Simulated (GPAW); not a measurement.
Computed results, one entry a study.

### Work function of 1T-ZnBr2 monolayer at several levels

The cell holds 3 atoms: 2 Br and 1 Zn. Its edges and angles: a = 3.797 Å, b = 3.797 Å, c = 16.965 Å, α = 90.0°, β = 90.0°, γ = 120.0°. Vacuum lies along c.

```xyz
3
Lattice="3.7972 0.0000 0.0000 -1.8986 3.2885 0.0000 0.0000 0.0000 16.9653" Properties=species:S:1:pos:R:3
Br    1.8986    1.0962    7.0000
Zn    0.0000    0.0000    8.4826
Br    0.0000    2.1923    9.9653
```

```yaml
method: GPAW, PAW setups; slab in vacuum (and 2 further levels or steps)
program: GPAW 26.7.0
settings_of_one_run: mode pw, cutoff 400 eV, PBE, k mesh (12, 12), fermi-dirac smearing, smearing width 0.05 eV, nbands 160, dipole on, probe 4.8 Å, vac 7 Å
cost: 9 runs, 9.8 min in all on 1 thread of Intel Xeon Platinum 8375C at 2.90GHz (Ice Lake), shared host (the runs of this entry)
notes: Work functions of a gapped slab move with the place of the Fermi level in the gap; over the runs without a planted fault the highest filled level on the mesh lies 7.01 (revPBE) to 7.43 eV (vdW-DF2) under the upper vacuum level. The layer’s cell and atoms come from the relaxation; spin-orbit coupling and temperature are left out.
work_function_both_faces_fermi_level_placed_in_the_gap_by_the_smearing: 4.98 eV
ionisation_energy_from_the_upper_face_highest_filled_level_on_the_mesh: 7.09 eV
electron_affinity_from_the_upper_face_lowest_empty_kohn_sham_level_on_the_mesh: 3.59 eV
dipole_along_the_normal: -3.1e-4 e Å, near the numerical noise
```

With plane waves and PBE the ionisation energy from the upper face is 7.09 eV and the Kohn-Sham electron affinity 3.59 eV. The levels nearest the Fermi level on the mesh lie 3.50 eV apart, so the slab is gapped there: the smearing puts the Fermi level inside the gap, and from either face the ionisation energy is the work function plus 2.1 eV. Both are Kohn-Sham levels on the mesh, and semilocal gaps are too small, so the affinity tends to come out too large and the ionisation energy too small.

[Logs are printed without paths, hosts, clocks, repeated set-up lines and the standing remarks that a program may print on its own settings, such as how far it seeks lower states.]

[Hosts, paths, dates, database ids (printed as entryN), source tags and the programs' standing remarks are cut or masked in the printed files.]
